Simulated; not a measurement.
Computed results, one entry a study.

Cd2Si (model cell, started as cuprite): phonons and vibrational spectra. The structure is cubic, space group Pn-3m (No. 224). The conventional cell has a = 5.711 Å, b = 5.711 Å, c = 5.711 Å, α = 90.00°, β = 90.00°, γ = 90.00°. Si has 4 Cd at 2.47 Å nearest. Nearest to Cd lie 2 Si at 2.47 Å. Farther neighbours are not listed. The calculation used DFT PBEsol, scalar-relativistic, plane waves, PAW, with cutoff 420 eV, 6×6×6 k-mesh, fixed occupations. The space group (within 0.01 Å) is Pn-3m. The volume per atom is 31.1 Å³. The gap on the k-mesh is 0.591 eV. The highest optical mode at the zone centre (no LO-TO term) is 352 cm⁻¹. The top of the zone-centre spectrum with the field is 360 cm⁻¹ and the lowest optical zone-centre mode is 12.8 cm⁻¹. The mean high-frequency dielectric constant is 13.2 and the mean static dielectric constant is 14.0. The largest Born charge (third of the trace) is -1.61 e. The imaginary modes at Γ (the only wavevector solved) are none. It took 1 run, 4.2 min in all on 8 threads of Arm Neoverse V1, shared host (the runs of this entry). The structure is stable against zone-centre distortions, since no mode there is imaginary; other wavevectors were not solved, so zone-boundary instabilities are untested. Without the field, the optical modes at Γ span 13 to 352 cm⁻¹. The structure was built from a prototype and need not be the compound's stable phase. The program's warnings: field response mesh resolution. With the field response the log warns that the k mesh is coarse for the force constants too, so the frequencies may not be converged. An optical mode within 15 cm⁻¹ of zero is at the mercy of small errors in the force constants, and even its sign is uncertain. The starting cell was built on a prototype and not taken from a measurement, so the phase need not exist. With the macroscopic field of the longitudinal modes the top of the zone-centre spectrum lies at 360 cm⁻¹, against 352 cm⁻¹ without it. These are harmonic frequencies at zero temperature: anharmonic shifts, linewidths and thermal expansion are left out.

```xyz
6
Lattice="5.7114 0.0000 0.0000 0.0000 5.7114 0.0000 0.0000 0.0000 5.7114" Properties=species:S:1:pos:R:3 pbc="T T T"
Si    0.0000    0.0000    0.0000
Si    2.8557    2.8557    2.8557
Cd    1.4278    1.4278    1.4278
Cd    4.2835    4.2835    1.4278
Cd    4.2835    1.4278    4.2835
Cd    1.4278    4.2835    4.2835
```

[Logs are printed without paths, hosts, clocks, repeated set-up lines and the standing remarks that a program may print on its own settings, such as how far it seeks lower states.]

[Hosts, paths, dates, database ids (printed as entryN), source tags and the programs' standing remarks are cut or masked in the printed files.]
